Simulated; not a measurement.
## BeBrF (built on the sites of a database entry of BaBrF): a soft mode frozen in

Wanted: the energy along a soft mode of BeBrF (built on the sites of a database entry of BaBrF) and the structure at the end.

Program: an electronic-structure code. Level of theory: DFT PBEsol, scalar-relativistic, plane waves, PAW. Results are calculated unless marked as measured.

The structure was built from a prototype and need not be the compound's stable phase.

### 1. The structure

Symmetry: P4/nmm, No. 129, tetragonal system. Conventional cell: a = 3.244 Å, b = 3.244 Å, c = 8.278 Å, α = 90.00°, β = 90.00°, γ = 90.00°. Nearest to Be lie 4 F at 1.91 Å and 4 Br at 2.70 Å. Br has 4 Be at 2.70 Å nearest. Nearest to F lie 4 Be at 1.91 Å. Farther neighbours and most contacts between anions are not listed.

### 2. Phonons on a q mesh

The cell comes from relaxations at this level that are not shown. Stability and thermal properties need the whole zone. Linear response on a 4×4×2 q mesh gives force constants as far as a supercell of that size would, and the tensors from the zone-centre run are typed in so that the long-range dipole term is interpolated apart.

input.yaml

```yaml
crystal:
  lattice:
    - [3.2443410384, 0.0, 0.0]
    - [0.0, 3.2443410384, 0.0]
    - [0.0, 0.0, 8.2784535916]
  atoms:
    - { symbol: Be, position: [0.5, 0.0, 0.1226424927] }
    - { symbol: Be, position: [0.0, 0.5, 0.8773575073] }
    - { symbol: Br, position: [0.5, 0.0, 0.7050946705] }
    - { symbol: Br, position: [0.0, 0.5, 0.2949053295] }
    - { symbol: F, position: [0.0, 0.0, 0.0] }
    - { symbol: F, position: [0.5, 0.5, 0.0] }
kpoints:
  mp_grid: { grid: [8, 8, 4] }
hamiltonian:
  xc: pbesol
scf:
  occupations: { method: fixed }
output:
  eigenvalues: true
phonons:
  method: dfpt
  qmesh: [4, 4, 2]
  temperatures: { t_max: 1000, t_step: 50 }
  qpath:
    path:
      - [[0.0, 0.0, 0.0], [0.0, 0.5, 0.0], [0.5, 0.5, 0.0], [0.0, 0.0, 0.0], [0.0, 0.0, 0.5], [0.0, 0.5, 0.5], [0.5, 0.5, 0.5], [0.0, 0.0, 0.5]]
      - [[0.0, 0.5, 0.0], [0.0, 0.5, 0.5]]
      - [[0.5, 0.5, 0.0], [0.5, 0.5, 0.5]]
    npoints: 10
  non_analytic_term:
    high_frequency_dielectric_tensor: [[4.7929, 0.0, 0.0], [0.0, 4.7929, 0.0], [0.0, 0.0, 3.3812]]
    born_effective_charges:
      - { species: Be, tensor: [[2.9519, 0.0, 0.0], [0.0, 2.9519, 0.0], [0.0, 0.0, 2.0641]] }
      - { species: Be, tensor: [[2.9519, 0.0, 0.0], [0.0, 2.9519, 0.0], [0.0, 0.0, 2.0641]] }
      - { species: Br, tensor: [[-1.6854, 0.0, 0.0], [0.0, -1.6854, 0.0], [0.0, 0.0, -0.5092]] }
      - { species: Br, tensor: [[-1.6854, 0.0, 0.0], [0.0, -1.6854, 0.0], [0.0, 0.0, -0.5092]] }
      - { species: F, tensor: [[-1.2665, 0.0, 0.0], [0.0, -1.2665, 0.0], [0.0, 0.0, -1.5549]] }
      - { species: F, tensor: [[-1.2665, 0.0, 0.0], [0.0, -1.2665, 0.0], [0.0, 0.0, -1.5549]] }
    source: "zone-centre run at this cell"
```

Command:

```
dft run input.yaml --threads 8 --pin off --max-ram 14336MiB --backend cpu --events-out ev --progress --plain --runs-dir out
```

Numbers of over 12 decimals in the logs are rounded to 6 here.

The log of the run:

```text
Warning: phonons: the dynamical matrix that this run interpolates holds no multipole term above the dipole-dipole one, and a site of this crystal is no centre of inversion, so its interpolated transverse optical and acoustic branches and sound speeds can stay off near Gamma, and the density of states and the thermodynamics with them. What a run solves at a wave vector of phonons.qpoints, Gamma apart, where the deck admits one, is free of this, and under fd what a larger phonons.supercell samples
Engine: dft, x86_64-unknown-linux-gnu
Pseudopotentials: kind: paw
Pseudopotential: Be, paw, valence charge 2, recommended cutoff 420 eV (normal), Be.paw
Pseudopotential: Br, paw, valence charge 7, recommended cutoff 420 eV (normal), Br.paw
Pseudopotential: F, paw, valence charge 7, recommended cutoff 420 eV (normal), F.paw
Functional definition: PBEsol
  exchange = pbesol_x
  correlation = pbesol_c
Crystal: 6 atoms, lattice volume = 87.137 Å³
Basis set: ecut = 420 eV, 1707 PW (Γ), exchange–correlation on 48×48×120 points (8 copies of the dense FFT grid, shifted against one another)
Bands: 22, of which v1, the nominal top of the filled ones, is band 16 counted from 1 (15 counted from 0)
Symmetry: 16 space group operations
k-points: 45 of 256
Non-local potential: Be, projectors of the file, l = 0: 2, l = 1: 2, l = 2: 1
Non-local potential: Br, projectors of the file, l = 0: 2, l = 1: 2, l = 2: 2
Non-local potential: F, projectors of the file, l = 0: 2, l = 1: 2, l = 2: 1
PAW form: soft (Blöchl's): semilocal exchange-correlation on the pseudo side does not see the compensation charge
PAW frozen core: Be, regenerated for the run's functional, and the local potential with it (the file was generated under x = pbe(κ = 0.804, μ = 0.219515), c = pbe(β = 0.066725))
PAW frozen core: Br, regenerated for the run's functional, and the local potential with it (the file was generated under x = pbe(κ = 0.804, μ = 0.219515), c = pbe(β = 0.066725))
PAW frozen core: F, regenerated for the run's functional, and the local potential with it (the file was generated under x = pbe(κ = 0.804, μ = 0.219515), c = pbe(β = 0.066725))
PAW one-centre angular grid: Be, 110 points (default); XC on 64 Gauss nodes
PAW one-centre angular grid: Br, 110 points (default); XC on 64 Gauss nodes
PAW one-centre angular grid: F, 110 points (default); XC on 64 Gauss nodes
Initial density: superposition of atomic densities (neutral atoms: chi_scale 0, normalization atom), corrected by the library's trained network
Initial wavefunctions: pseudopotential atomic-orbital guess
Functional: x = pbesol(κ = 0.804, μ = 0.123457), c = pbesol(β = 0.046)
SCF iter   1: F=—  HF=-7257.197464 eV  |F-HF|=—  |Δ(HF+E_count)|=         —  Δρ=1.18e-2  dr2=1.17e-1  ethr=1.77e-3  ⟨swp⟩=5.8  Hψ=4808  notcnv=0  defer=180
preconditioner: auto → Resta (q_TF=auto, 2.309 Å⁻¹)  ε∞=4.1  [insulator: Δε(μ)=1.108 eV  Ē_g=11.880 eV  n_scr=18 (ndim 8)  ℏωp=21.0 eV  f_vac=0.018  ε∞_Penn≈4.1]
SCF iter   2: F=—  HF=-7257.168222 eV  |F-HF|=—  |Δ(HF+E_count)|=   2.92e-2  Δρ=3.34e-3  dr2=6.32e-3  ethr=3.67e-4  ⟨swp⟩=2.1  Hψ=2009  notcnv=0  defer=178
SCF iter   3: F=—  HF=-7257.167139 eV  |F-HF|=—  |Δ(HF+E_count)|=   1.08e-3  Δρ=1.44e-3  dr2=2.74e-3  ethr=1.97e-5  ⟨swp⟩=2.1  Hψ=1534  notcnv=0  defer=180
SCF iter   4: F=—  HF=-7257.166544 eV  |F-HF|=—  |Δ(HF+E_count)|=   5.94e-4  Δρ=6.66e-4  dr2=4.85e-4  ethr=8.58e-6  ⟨swp⟩=2.6  Hψ=1524  notcnv=0  defer=180
SCF iter   5: F=—  HF=-7257.166413 eV  |F-HF|=—  |Δ(HF+E_count)|=   1.31e-4  Δρ=1.37e-4  dr2=2.35e-5  ethr=1.51e-6  ⟨swp⟩=2.7  Hψ=1629  notcnv=0  defer=180
SCF iter   6: F=—  HF=-7257.166408 eV  |F-HF|=—  |Δ(HF+E_count)|=   5.35e-6  Δρ=1.42e-5  dr2=4.42e-7  ethr=7.33e-8  ⟨swp⟩=2.1  Hψ=1574  notcnv=0  defer=116
SCF iter   7: F=—  HF=-7257.166407 eV  |F-HF|=—  |Δ(HF+E_count)|=   4.67e-7  Δρ=4.56e-6  dr2=1.79e-8  ethr=1.38e-9  ⟨swp⟩=2.2  Hψ=1614  notcnv=0  defer=87
SCF iter   8: F=—  HF=-7257.166407 eV  |F-HF|=—  |Δ(HF+E_count)|=   9.69e-9  Δρ=1.26e-6  dr2=8.04e-10  ethr=5.60e-11  ⟨swp⟩=2.6  Hψ=1817  notcnv=0  defer=87
SCF iter   9: F=—  HF=-7257.166407 eV  |F-HF|=—  |Δ(HF+E_count)|=  3.36e-10  Δρ=1.12e-7  dr2=1.55e-11  ethr=2.51e-12  ⟨swp⟩=2.6  Hψ=1713  notcnv=0  defer=87
SCF iter  10: F=-7257.166407 eV  HF=-7257.166407 eV  |F-HF|=1.82e-12  |Δ(HF+E_count)|=  2.55e-11  Δρ=2.57e-8  dr2=1.15e-12  ethr=1.00e-12  ⟨swp⟩=14.1  Hψ=6690  notcnv=0
SCF 1 converged in 10 iterations: F = -7257.166407 eV  dr2 = 1.15e-12
  greatest PAW one-centre occupation: 0.931 electrons in one spin orbital (limit 2), on the F atom at site 5 (counted from 0), in its partial waves of l = 0
NSCF: frozen V_eff on 45 k-points
NSCF: frozen V_eff on 75 k-points
DFPT response loops at q = (0, 0, 0) (fractional): preconditioner auto → Resta (q_TF=auto, 2.309 Å⁻¹)  ε∞=7.5 (no band partly filled); β = 1.00, the filter's whole step (`scf.mixing.beta` (0.50) is not read by the response loops at its default; to damp them type it under 1.00, their step now; it binds the ground state too); Broyden in place of MSR1
NSCF: frozen V_eff on 150 k-points
DFPT response loops at q = (0, 0, -0.5) (fractional): mixed as the last ones told, above
NSCF: frozen V_eff on 240 k-points
DFPT response loops at q = (0, 0.25, 0) (fractional): mixed as the last ones told, above
NSCF: frozen V_eff on 240 k-points
DFPT response loops at q = (0, 0.25, -0.5) (fractional): mixed as the last ones told, above
NSCF: frozen V_eff on 150 k-points
DFPT response loops at q = (0, -0.5, 0) (fractional): mixed as the last ones told, above
NSCF: frozen V_eff on 150 k-points
DFPT response loops at q = (0, -0.5, -0.5) (fractional): mixed as the last ones told, above
NSCF: frozen V_eff on 384 k-points
DFPT response loops at q = (0.25, 0.25, 0) (fractional): mixed as the last ones told, above
NSCF: frozen V_eff on 384 k-points
DFPT response loops at q = (0.25, 0.25, -0.5) (fractional): mixed as the last ones told, above
NSCF: frozen V_eff on 240 k-points
DFPT response loops at q = (0.25, -0.5, 0) (fractional): mixed as the last ones told, above
NSCF: frozen V_eff on 240 k-points
DFPT response loops at q = (0.25, -0.5, -0.5) (fractional): mixed as the last ones told, above
NSCF: frozen V_eff on 150 k-points
DFPT response loops at q = (-0.5, -0.5, 0) (fractional): mixed as the last ones told, above
NSCF: frozen V_eff on 150 k-points
DFPT response loops at q = (-0.5, -0.5, -0.5) (fractional): mixed as the last ones told, above
SCF converged after 10 iterations
Free energy (F): -7257.166407 eV
Harris-Foulkes:  -7257.166407 eV  (|F-HF|=1.82e-12)
Internal energy: -7257.166407 eV  (E = F + TS)
E sigma→0 (E₀):  -7257.166407 eV
Fermi energy:    5.600891 eV
--- Per-component energies (eV) ---
  E_band       = -102.141044
  E_kinetic    = 717.041650
  E_local      = -2581.297140  (includes V_loc(G=0)·N_el)
  E_nonlocal   = 296.008474
  E_hartree    = 1037.035173
  E_xc         = -718.078897
  E_vxc        = -450.654113  (∫ρ·V_xc dr)
  E_paw        = -4906.991654  (= ΣΔE_a)
  E_vpaw       = -157.314345  (= ΣTr[D̂ρ^β])
  E_aug_tail   = 0.004117  (compensation charges beyond the density's cutoff)
  E_ewald      = -1101.176619
  E_core_change = 0.288489  (= ΣΔE_core)
  E_smearing   = -0.000000  (= −TS)
  E_closure    = -0.000000  (closes the sum)
  Σ components = -7257.166407   (vs F -7257.166407, Δ=0.00e0)
--- Band table (eV; the first three rows and the last of 45) ---
  k-point 0: bands = [... 12 lower, 4.7624, 4.7624, 4.8694, 4.8694, 8.0834, 8.8800, 10.2066, 11.7823, ... 2 higher]
  k-point 1: bands = [... 12 lower, 4.6970, 4.6970, 4.9398, 4.9398, 8.3039, 8.8362, 10.2702, 11.6715, ... 2 higher]
  k-point 2: bands = [... 12 lower, 4.6577, 4.6577, 4.9842, 4.9842, 8.6051, 8.7040, 10.3633, 11.5182, ... 2 higher]
  k-point 44: bands = [... 12 lower, 2.0758, 2.0758, 4.0687, 4.0687, 6.6605, 6.6605, 11.0599, 11.0599, ... 2 higher]
--- Phonons (Γ-DFPT): 6 representative perturbations + reference (Σ response iterations 20) ---
  ASR residual: 5.688e-5 → 0.000e0 eV/Å²; symmetrization residual: 7.197e-7 eV/Å²
  ASR residual per site (eV/Å²): 5.69e-5 5.69e-5 1.54e-5 1.54e-5 1.75e-6 1.75e-6
  Γ frequencies (cm⁻¹): -347.66 -347.66 -326.99 -326.99 -57.67 -57.67 -55.18 -55.18 0.00 0.00 0.00 146.06 188.61 284.54 460.62 497.19 497.19 541.66
--- Phonons (arbitrary-q DFPT): 12 irreducible q on the 4×4×2 mesh ---
  q = [0.0000, 0.0000, 0.0000] (star 1, of the zone-centre solve; hermiticity 1.65e-7, symmetrization 1.39e-13): -347.66 -347.66 -326.99 -326.99 -57.67 -57.67 -55.18 -55.18 -0.00 -0.00 0.00 146.06 188.61 284.54 460.62 497.19 497.19 541.66
  q = [0.0000, 0.0000, -0.5000] (star 1, 6 solved perturbations in 360 linear systems a pass and spin channel, the states on 75 of 256 k-point pairs; hermiticity 1.41e-7, symmetrization 1.98e-13): -347.13 -347.13 -327.38 -327.38 -58.64 -58.64 -56.94 -56.94 16.05 16.05 23.13 144.14 188.60 295.49 497.06 497.06 542.07 638.03
  q = [0.0000, 0.2500, 0.0000] (star 4, 9 solved perturbations on 120 of 256 k-point pairs; hermiticity 3.65e-7, symmetrization 1.51e-14): -343.35 -328.80 -290.12 -103.73 -92.70 -81.70 -64.13 92.74 121.68 154.09 189.44 197.21 212.40 283.30 364.81 463.83 504.88 558.18
  q = [0.0000, 0.2500, -0.5000] (star 4, 9 solved perturbations on 120 of 256 k-point pairs; hermiticity 4.24e-7, symmetrization 2.18e-14): -343.38 -328.71 -290.47 -110.14 -105.53 -90.85 -58.86 91.51 122.85 153.85 165.19 197.22 228.74 255.84 381.75 463.80 520.78 532.78
  q = [0.0000, -0.5000, 0.0000] (star 2, 9 solved perturbations on 75 of 256 k-point pairs; hermiticity 3.66e-7, symmetrization 1.19e-13): -326.62 -326.62 -271.45 -271.45 -159.89 -159.89 58.60 58.60 174.21 174.21 209.60 209.60 321.97 321.97 363.58 363.58 531.96 531.96
  q = [0.0000, -0.5000, -0.5000] (star 2, 9 solved perturbations on 75 of 256 k-point pairs; hermiticity 3.30e-7, symmetrization 1.21e-13): -326.69 -326.69 -270.06 -270.06 -159.81 -159.81 56.45 56.45 174.85 174.85 211.12 211.12 319.76 319.76 363.64 363.64 533.97 533.97
  q = [0.2500, 0.2500, 0.0000] (star 4, 6 solved perturbations in 900 linear systems a pass and spin channel, the states on 192 of 256 k-point pairs; hermiticity 2.77e-7, symmetrization 7.07e-14): -339.18 -306.80 -209.21 -202.10 -195.23 -167.93 54.29 55.05 113.71 129.30 151.35 154.67 250.50 332.67 339.09 376.78 528.11 536.19
  q = [0.2500, 0.2500, -0.5000] (star 4, 6 solved perturbations in 900 linear systems a pass and spin channel, the states on 192 of 256 k-point pairs; hermiticity 1.86e-7, symmetrization 1.02e-13): -338.62 -306.34 -214.95 -198.46 -196.51 -167.93 52.75 57.66 112.81 126.27 146.89 160.89 250.77 335.67 338.24 376.36 529.89 531.50
  q = [0.2500, -0.5000, 0.0000] (star 4, 9 solved perturbations on 120 of 256 k-point pairs; hermiticity 2.94e-7, symmetrization 3.38e-14): -315.11 -315.11 -263.16 -263.16 -127.75 -127.75 -81.16 -81.16 113.13 113.13 157.05 157.05 284.68 284.68 382.80 382.80 526.43 526.43
  q = [0.2500, -0.5000, -0.5000] (star 4, 9 solved perturbations on 120 of 256 k-point pairs; hermiticity 2.53e-7, symmetrization 2.21e-14): -315.98 -315.98 -263.49 -263.49 -127.34 -127.34 -80.57 -80.57 111.07 111.07 157.71 157.71 284.08 284.08 384.86 384.86 527.19 527.19
  q = [-0.5000, -0.5000, 0.0000] (star 1, 6 solved perturbations in 360 linear systems a pass and spin channel, the states on 75 of 256 k-point pairs; hermiticity 2.65e-7, symmetrization 9.60e-14): -323.94 -323.94 -239.96 -239.96 -200.79 -200.79 75.69 75.69 86.82 86.82 110.29 110.29 289.47 289.47 376.35 376.35 545.60 545.60
  q = [-0.5000, -0.5000, -0.5000] (star 1, 6 solved perturbations in 360 linear systems a pass and spin channel, the states on 75 of 256 k-point pairs; hermiticity 2.42e-7, symmetrization 1.87e-13): -323.26 -323.26 -239.96 -239.96 -200.65 -200.65 78.40 78.40 83.86 83.86 110.56 110.56 290.27 290.27 374.54 374.54 545.61 545.61
  sum rule: each row above includes the acoustic sum rule's correction from the zone centre's row sums; it moved no ω² by more than (1.31 cm⁻¹)²
  mesh force constants: q→R imaginary residual 4.73e-18; ASR residual 5.688e-5 → 0.000e0 eV/Å²; symmetrization residual 5.329e-15 eV/Å²
  interpolated dispersion: 94 rows × 18 modes
  density of states and harmonic sums: on the 20×20×8 q-mesh, interpolated from the force constants of a 4×4×2 supercell (with the dipole–dipole term of supplied tensors)
  largest difference from the sums on the solved wave vectors: F 4.31e-2 eV, S 4.91e-5 and C_V 9.73e-6 eV/K
  zero-point energy: 0.188204 eV/cell   skipped modes (ω ≤ 0): 2262, of them read as no rigid motion or as one in doubt: 2259 (6.899e0 modes/cell left out, lowest -347.66 cm⁻¹)   left out of the sums: 3.83e-1 of the cell's modes: C_V's classical limit lies that fraction below 3 k_B per atom; for a crystal, a wire or a layer, F and S can be off by more, and a phonons.interpolated_qmesh denser along its periods is the remedy for the sampling
```

Wall time 2.1 min (8 threads of AMD EPYC 9R14 (Zen 4), shared host); peak memory 1.2 GiB; 15 min of CPU time.

Reading the cycles: dr2 is the Hartree energy of the density residual (eV), the measure of convergence; HF is the Harris–Foulkes estimate of the energy, which meets the free energy F at convergence.

This step gave:

- gap on the k-mesh: 1.060 eV
- volume per atom: 14.52 Å³
- sum-rule residual before enforcement: 5.69e-5 eV/Å²
- lowest frequency on the path: -347.7 cm⁻¹
- point group: 4/mmm
- highest frequency on the path or at a solved wavevector: 638.1 cm⁻¹
- highest optical mode at the zone centre (no LO-TO term): 541.7 cm⁻¹
- lowest optical zone-centre mode: -347.7 cm⁻¹
- lowest mode on the q mesh (acoustic modes at Γ apart): -347.7 cm⁻¹

Frequencies (cm⁻¹) solved at each irreducible wavevector; negative means imaginary. Frequencies by wavevector, by row:

| q in reciprocal lattice units | star | mode 1 | mode 2 | mode 3 | mode 4 | mode 16 | mode 17 | mode 18 |
| --- | --- | --- | --- | --- | --- | --- | --- | --- |
| 0 0 0 | 1 | -347.7 | -347.7 | -327 | -327 | 497.2 | 497.2 | 541.7 |
| 0 0 -0.5 | 1 | -347.1 | -347.1 | -327.4 | -327.4 | 497.1 | 542.1 | 638 |
| 0 0.25 0 | 4 | -343.4 | -328.8 | -290.1 | -103.7 | 463.8 | 504.9 | 558.2 |
| 0 0.25 -0.5 | 4 | -343.4 | -328.7 | -290.5 | -110.1 | 463.8 | 520.8 | 532.8 |
| 0 -0.5 0 | 2 | -326.6 | -326.6 | -271.4 | -271.4 | 363.6 | 532 | 532 |
| 0 -0.5 -0.5 | 2 | -326.7 | -326.7 | -270.1 | -270.1 | 363.6 | 534 | 534 |
| 0.25 0.25 0 | 4 | -339.2 | -306.8 | -209.2 | -202.1 | 376.8 | 528.1 | 536.2 |
| 0.25 0.25 -0.5 | 4 | -338.6 | -306.3 | -214.9 | -198.5 | 376.4 | 529.9 | 531.5 |
| 0.25 -0.5 0 | 4 | -315.1 | -315.1 | -263.2 | -263.2 | 382.8 | 526.4 | 526.4 |
| 0.25 -0.5 -0.5 | 4 | -316 | -316 | -263.5 | -263.5 | 384.9 | 527.2 | 527.2 |
| -0.5 -0.5 0 | 1 | -323.9 | -323.9 | -240 | -240 | 376.4 | 545.6 | 545.6 |
| -0.5 -0.5 -0.5 | 1 | -323.3 | -323.3 | -240 | -240 | 374.5 | 545.6 | 545.6 |

Interpolated from a 4×4×2 q mesh, with the LO-TO term (at Γ the limit along the path; where Γ stands inside the path, tables give the limit on arrival). Phonon branches along the path, in cm⁻¹:

| point | branch 1 | branch 2 | branch 3 | branch 4 | branch 15 | branch 16 | branch 17 | branch 18 |
| --- | --- | --- | --- | --- | --- | --- | --- | --- |
| Γ | -348 | -327 | -327 | -58 | 461 | 497 | 497 | 542 |
| halfway | -343 | -329 | -290 | -104 | 365 | 464 | 505 | 558 |
| X | -327 | -327 | -272 | -272 | 364 | 364 | 532 | 532 |
| halfway | -315 | -315 | -263 | -263 | 383 | 383 | 526 | 526 |
| M | -324 | -324 | -240 | -240 | 376 | 376 | 546 | 546 |
| halfway | -339 | -307 | -209 | -202 | 339 | 377 | 528 | 536 |
| Γ | -348 | -327 | -327 | -58 | 461 | 497 | 497 | 542 |
| halfway | -347 | -347 | -327 | -327 | 497 | 497 | 542 | 638 |
| Z | -347 | -347 | -327 | -327 | 497 | 497 | 542 | 638 |
| halfway | -343 | -329 | -290 | -110 | 382 | 464 | 521 | 533 |
| R | -327 | -327 | -270 | -270 | 364 | 364 | 534 | 534 |
| halfway | -316 | -316 | -264 | -264 | 385 | 385 | 527 | 527 |
| A | -323 | -323 | -240 | -240 | 374 | 374 | 546 | 546 |
| halfway | -339 | -306 | -215 | -198 | 338 | 376 | 530 | 532 |
| Z | -347 | -347 | -327 | -327 | 497 | 497 | 542 | 638 |
| jump to X | -327 | -327 | -272 | -272 | 364 | 364 | 532 | 532 |
| halfway | -327 | -327 | -271 | -271 | 364 | 364 | 533 | 533 |
| R | -327 | -327 | -270 | -270 | 364 | 364 | 534 | 534 |
| jump to M | -324 | -324 | -240 | -240 | 376 | 376 | 546 | 546 |
| halfway | -324 | -324 | -240 | -240 | 375 | 375 | 546 | 546 |
| A | -323 | -323 | -240 | -240 | 374 | 374 | 546 | 546 |

Symmetry leaves 12 wavevectors to solve. The lowest mode among them, the acoustic zeros apart, lies at Γ and is imaginary, 347.7i cm⁻¹, so the energy falls along it.

### 3. The mode frozen in, largest atomic shift 0 Å

The mode followed lies at Γ with frequency 347.7i cm⁻¹ and is 2-fold degenerate, the softest among the wavevectors solved. At small amplitude the distorted cell has space group no. 31 by a symmetry search on the positions. The undistorted cell that holds it gives the zero of energy on the same k mesh.

input.yaml, the sections that differ from step 2:

```yaml
scf:
  occupations: { method: gaussian, width: 0.02 }
output:
  forces: true
  stress: true
  eigenvalues: true
# crystal, kpoints, hamiltonian: as in step 2
# phonons: removed
```

The log of the run:

```text
[...]
Crystal: 6 atoms, lattice volume = 87.137 Å³
Basis set: ecut = 420 eV, 1707 PW (Γ), exchange–correlation on 48×48×120 points (8 copies of the dense FFT grid, shifted against one another)
Bands: 22, of which v1, the nominal top of the filled ones, is band 16 counted from 1 (15 counted from 0)
Symmetry: 16 space group operations
[...]
k-points: 45 of 256
[...]
k-point 0: bands = [... 12 lower, 4.7624, 4.7624, 4.8694, 4.8694, 8.0833, 8.8800, 10.2065, 11.7822, ... 1 higher]
  k-point 1: bands = [... 12 lower, 4.6970, 4.6970, 4.9398, 4.9398, 8.3038, 8.8362, 10.2701, 11.6714, ... 1 higher]
  k-point 2: bands = [... 12 lower, 4.6577, 4.6577, 4.9842, 4.9842, 8.6051, 8.7040, 10.3632, 11.5181, ... 1 higher]
  k-point 44: bands = [... 12 lower, 2.0758, 2.0758, 4.0687, 4.0687, 6.6605, 6.6605, 11.0598, 11.0598, ... 1 higher]
[key lines of the parts left out:]
SCF converged after 7 iterations
Free energy (F): -7257.166407 eV
Fermi energy:    6.130954 eV
P = ⅓ Tr σ = 0.0016 GPa (0.016 kbar)
```

The job ended after 0.59 s (8 threads; peak memory 0.5 GiB).

This step gave:

```yaml
pressure: 0.001552 GPa
energy_from_the_undistorted_cell: 0 meV/atom
```

At this level the gap is 1.06 eV on the k-mesh of the self-consistent run, which can miss the band edges.

(Continued in part 2 of 3.)

[Logs are printed without paths, hosts, clocks, repeated set-up lines and the standing remarks that a program may print on its own settings, such as how far it seeks lower states.]

[Hosts, paths, dates, database ids (printed as entryN), source tags and the programs' standing remarks are cut or masked in the printed files.]
